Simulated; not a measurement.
# Al(111) / 4.5 Å / 7 layers Cd(0001) / 5.5 Å / Al(111) under bias, part 2 of 2

Aim: the current through Al(111) / 4.5 Å / 7 layers Cd(0001) / 5.5 Å / Al(111) against voltage, with the density solved under bias.

unnamed code; plane-wave DFT, PBE, PAW files; density and current solved under bias between two reservoirs (Landauer), atoms on ideal sites; PAW set soft_1.

So far. Step 2 (With a voltage probe of 25 meV): The biased cycles converged, and the potential of a lead differs from one period to the next by at most 14 meV, within some hundredths of an eV as wanted.

### 3. Coherent transport alone

The probe is taken away, which leaves coherent transport: elastic scattering and the film's resonances stay, the loss of phase and energy in the film goes, and states bound in the film are filled by rule, by the side they lie on.

input.yaml

```yaml
crystal:
  lattice:
    - [2.862347037, 0.0, 0.0]
    - [-1.4311735185, 2.4788652485, 0.0]
    - [0.0, 0.0, 88.9949400044]
  atoms:
    - { symbol: Al, position: [0.0, 0.0, 0.0786561573] }
    - { symbol: Al, position: [0.3333333333, 0.6666666667, 0.1049171624] }
    - { symbol: Al, position: [0.6666666667, 0.3333333333, 0.1311781674] }
    - { symbol: Al, position: [0.0, 0.0, 0.1574391725] }
    - { symbol: Al, position: [0.3333333333, 0.6666666667, 0.1837001775] }
    - { symbol: Al, position: [0.6666666667, 0.3333333333, 0.2099611826] }
    - { symbol: Al, position: [0.0, 0.0, 0.2362221876] }
    - { symbol: Al, position: [0.3333333333, 0.6666666667, 0.2624831927] }
    - { symbol: Al, position: [0.6666666667, 0.3333333333, 0.2887441977] }
    - { symbol: Al, position: [0.0, 0.0, 0.3150052028] }
    - { symbol: Al, position: [0.3333333333, 0.6666666667, 0.3412662078] }
    - { symbol: Cd, position: [0.6666666667, 0.3333333333, 0.3918308804] }
    - { symbol: Cd, position: [0.3333333333, 0.6666666667, 0.4260144879] }
    - { symbol: Cd, position: [0.6666666667, 0.3333333333, 0.4601980955] }
    - { symbol: Cd, position: [0.3333333333, 0.6666666667, 0.494381703] }
    - { symbol: Cd, position: [0.6666666667, 0.3333333333, 0.5285653106] }
    - { symbol: Cd, position: [0.3333333333, 0.6666666667, 0.5627489182] }
    - { symbol: Cd, position: [0.6666666667, 0.3333333333, 0.5969325257] }
    - { symbol: Al, position: [0.0, 0.0, 0.6587337922] }
    - { symbol: Al, position: [0.3333333333, 0.6666666667, 0.6849947972] }
    - { symbol: Al, position: [0.6666666667, 0.3333333333, 0.7112558023] }
    - { symbol: Al, position: [0.0, 0.0, 0.7375168073] }
    - { symbol: Al, position: [0.3333333333, 0.6666666667, 0.7637778124] }
    - { symbol: Al, position: [0.6666666667, 0.3333333333, 0.7900388174] }
    - { symbol: Al, position: [0.0, 0.0, 0.8162998225] }
    - { symbol: Al, position: [0.3333333333, 0.6666666667, 0.8425608275] }
    - { symbol: Al, position: [0.6666666667, 0.3333333333, 0.8688218326] }
    - { symbol: Al, position: [0.0, 0.0, 0.8950828376] }
    - { symbol: Al, position: [0.3333333333, 0.6666666667, 0.9213438427] }
kpoints:
  mp_grid: { grid: [8, 8, 1] }
hamiltonian:
  xc: pbe
  pseudopotentials: { kind: paw, paw: { folder: soft_1 } }
scf:
  occupations: { method: fermi_dirac, width: 0.1 }
  max_iter: 80
output:
  current_voltage:
    leads: [[4, 5], [22, 23]]
    bias: [0.5]
    kmesh: [14, 14]
    de: 0.036
    electrode_ends: [10, 18]
  write_potential: true
  write_density: true
  volumetric_format: npy
```

Started as:

```
$ dft run input.yaml --threads 4 --pin off --max-ram 15360MiB --backend cpu --events-out ev --progress --plain --runs-dir out
```

Numbers of over 12 decimals in the logs are rounded to 6 here.

Log:

```text
[...]
Crystal: 29 atoms, lattice volume = 631.452 Å³
Basis set: ecut = 420 eV, 12405 PW (Γ)
Bands: 132, of which v1, the nominal top of the filled ones, is band 103 counted from 1 (102 counted from 0)
Symmetry: 6 space group operations
[...]
k-points: 10 of 64 (time reversal used)
[...]
SCF iter   1: F=—  HF=-69615.187262 eV  |F-HF|=—  |Δ(HF+E_count)|=         —  Δρ=3.35e-2  dr2=2.80e3  ethr=3.10e-3  ⟨swp⟩=13.6  Hψ=7155  notcnv=0  defer=28
[...]
SCF iter  12: F=-69604.780396 eV  HF=-69604.780396 eV  |F-HF|=4.78e-8  |Δ(HF+E_count)|=   2.93e-8  Δρ=1.03e-6  dr2=4.94e-8  ethr=4.85e-11  ⟨swp⟩=4.2  Hψ=2931  notcnv=0
SCF 1 converged in 12 iterations: F = -69604.780396 eV  dr2 = 4.94e-8
[...]
bias +0 V, iteration  1: dr2 2.99e-1 eV, mean Fermi level 7.3348 eV
bias +0 V, iteration  2: dr2 1.26e-2 eV, mean Fermi level 7.3310 eV
bias +0 V, iteration  3: dr2 1.91e-4 eV, mean Fermi level 7.3317 eV
bias +0 V, iteration  4: dr2 1.68e-5 eV, mean Fermi level 7.3318 eV
bias +0 V, iteration  5: dr2 1.72e-6 eV, mean Fermi level 7.3318 eV
bias +0 V, iteration  6: dr2 2.73e-7 eV, mean Fermi level 7.3319 eV
bias +0 V, iteration  7: dr2 4.96e-8 eV, mean Fermi level 7.3319 eV
bias +0.5 V, iteration  1: dr2 2.37e2 eV, mean Fermi level 7.2922 eV
bias +0.5 V, iteration  2: dr2 2.53e1 eV, mean Fermi level 7.2829 eV
bias +0.5 V, iteration  3: dr2 2.23e-1 eV, mean Fermi level 7.2784 eV
bias +0.5 V, iteration  4: dr2 3.94e-3 eV, mean Fermi level 7.2805 eV
bias +0.5 V, iteration  5: dr2 3.09e-4 eV, mean Fermi level 7.2806 eV
bias +0.5 V, iteration  6: dr2 1.29e-5 eV, mean Fermi level 7.2809 eV
bias +0.5 V, iteration  7: dr2 3.10e-5 eV, mean Fermi level 7.2808 eV
bias +0.5 V, iteration  8: dr2 1.80e-7 eV, mean Fermi level 7.2809 eV
bias +0.5 V, iteration  9: dr2 5.48e-8 eV, mean Fermi level 7.2808 eV
transmission: 144 of 1368 steps passed
transmission: 274 of 1368 steps passed
[...]
transmission: 1368 of 1368 steps passed
[...]
SCF converged after 12 iterations
Free energy (F): -69604.780396 eV
[...]
Internal energy: -69604.379656 eV  (E = F + TS)
E sigma→0 (E₀):  -69604.580026 eV
Entropy (-TS):   -0.400740 eV (-13.819 meV/atom)
Fermi energy:    7.320476 eV
[...]
--- Band table (eV; the first three rows and the last of 10) ---
  k-point 0: bands = [... 99 lower, 5.8173, 6.8246, 7.0035, 7.1802, 8.1677, 8.3037, 8.6502, 9.4726, ... 25 higher]
  k-point 1: bands = [... 99 lower, 6.2222, 7.2220, 7.3486, 7.5905, 8.5294, 8.6454, 9.0596, 9.8128, ... 25 higher]
  k-point 2: bands = [... 99 lower, 7.5243, 8.2107, 8.2604, 8.7716, 9.1011, 9.1586, 9.5248, 9.5550, ... 25 higher]
  k-point 9: bands = [... 99 lower, 6.6966, 6.6994, 6.7908, 6.7925, 7.0299, 7.0320, 7.0958, 7.0994, ... 25 higher]
--- Current–voltage curve ---
[...]
electrodes : end at 30.37 and 58.62 Å
  density    : 185 bands, filled at a thermal energy of 1.000e-1 eV; current at 300 K
[...]
+0.5     1.0069e-6           8.1476e-7            1.0112e-6       4.2933e-9     +0.491           6.45e-3           13.7   9
  At 0 V the conductance is 1.5369e-6 S, 2.1661e13 S/m².
  At 0.5 V, more electrons lie in bound states, which couple to no lead and are filled by their side, than have moved since 0 V: before a thin film that holds them the field can be low. See output.current_voltage.electrode_ends.
```

It took 4.1 min on 4 threads of Arm Neoverse V1, shared host; peak memory 2.8 GiB.

This step gave:

```
conductance at 0 V                        : 2.17e13 S/m²
conductance at 0 V per cell               : 0.01984 G₀
current at 0.5 V                          : 1.01e-6 A
voltage drop at 0.5 V                     : 0.4910 V
I/V at the lowest positive bias, per cell : 0.02599 G₀
```

Cell area 7.095 Å². The current through one cell, I by bias:

```
bias (V)  current through one cell, I (μA)
   0.000                                 0
   0.500                              1.01
```

Curves for up to five of the biases; the window between the two Fermi levels is ±V/2. The transmission per spin, zone mean by energy, zero at the mean Fermi level; read off at these points:

```
energy (eV)     0 V   0.5 V
     -0.540       -  0.0104
     -0.504       -  0.0242
     -0.468       -  0.0406
     -0.432       -  0.0473
     -0.396       -  0.0388
     -0.360       -  0.0209
     -0.324       -  0.0139
     -0.288  0.0271  0.0112
     -0.252  0.0264  0.0110
     -0.216  0.0378  0.0154
     -0.180  0.0298  0.0176
     -0.144  0.0227  0.0251
     -0.108  0.0179  0.0318
     -0.072  0.0166  0.0297
     -0.036  0.0154  0.0323
      0.000  0.0173  0.0449
      0.036  0.0219  0.0299
      0.072  0.0298  0.0229
      0.108  0.0399  0.0205
      0.144  0.0473  0.0196
      0.180  0.0450  0.0189
      0.216  0.0490  0.0226
      0.252  0.0794  0.0297
      0.288  0.0670  0.0401
      0.324       -  0.0506
      0.360       -  0.0547
      0.396       -  0.0513
      0.432       -  0.0646
      0.468       -  0.0933
      0.504       -  0.0680
      0.540       -  0.0453
```

Table of open channels of the leads at 0 V, zone mean by energy, zero at the Fermi level:

```
energy (eV)  channels left  channels right
     -0.288           1.20            1.20
     -0.252           1.26            1.26
     -0.216           1.26            1.26
     -0.180           1.26            1.26
     -0.144           1.29            1.29
     -0.108           1.35            1.35
     -0.072           1.35            1.35
     -0.036           1.44            1.44
      0.000           1.38            1.38
      0.036           1.38            1.38
      0.072           1.38            1.38
      0.108           1.32            1.32
      0.144           1.35            1.35
      0.180           1.41            1.41
      0.216           1.38            1.38
      0.252           1.44            1.44
      0.288           1.44            1.44
```

The Hartree potential energy less that at 0 V, planar mean, 0.5 V by z:

```
z (Å)  Hartree potential energy less that at 0 V, planar mean, 0.5 V (eV)
  0.0                                                             -0.0648
  2.5                                                              0.0579
  5.0                                                               0.174
  7.5                                                               0.198
 10.0                                                               0.198
 12.5                                                               0.197
 15.0                                                               0.196
 17.5                                                               0.196
 20.0                                                               0.195
 22.5                                                               0.195
 25.0                                                               0.196
 27.5                                                               0.195
 30.0                                                               0.195
 32.5                                                               0.165
 35.0                                                               0.148
 37.5                                                               0.167
 40.0                                                               0.169
 42.5                                                               0.168
 45.0                                                               0.165
 47.5                                                               0.167
 50.0                                                               0.169
 52.5                                                               0.135
 55.0                                                              0.0444
 57.5                                                              -0.289
 60.0                                                              -0.297
 62.5                                                              -0.297
 65.0                                                              -0.297
 67.5                                                              -0.295
 70.0                                                              -0.293
 72.5                                                              -0.299
 75.0                                                              -0.303
 77.5                                                              -0.301
 80.0                                                              -0.298
 82.5                                                              -0.301
 85.0                                                              -0.256
 87.5                                                              -0.138
```

The conductance at 0 V is 2.2e13 S/m², 12 % under the 2.5e13 S/m² of the last finished run.

### 4. What came out

```
conductance at 0 V, with the probe       : 2.5e13 S/m²
current density at 0.5 V, with the probe : 1.49e13 A/m²
voltage drop at 0.5 V, with the probe    : 0.491 V
```

In words: With the voltage probe the junction passes 1.5e13 A/m² at 0.5 V and has a conductance of 2.5e13 S/m² at 0 V. With 0.023 G0 per surface cell the junction is in the tunnelling regime. 98.1 % of the bias falls between the cuts in the two leads at 0.5 V, the rest at the reservoirs. On every other k-point the current with the probe differs by up to 13 % (at 0.5 V), so the mesh isn't converged. On every other k-point the current without the probe differs by up to 19 % (at 0.5 V), so the mesh isn't converged. With the voltage probe the current at 0.5 V is 1.05 times that of coherent transport alone, a difference no larger than the currents' own change on the half mesh. Cd(0001) is compressed by 3.9 % in plane to fit Al(111), at its own atomic volume.

[Logs are printed without paths, hosts, clocks, repeated set-up lines and the standing remarks that a program may print on its own settings, such as how far it seeks lower states.]

[Hosts, paths, dates, database ids (printed as entryN), source tags and the programs' standing remarks are cut or masked in the printed files.]
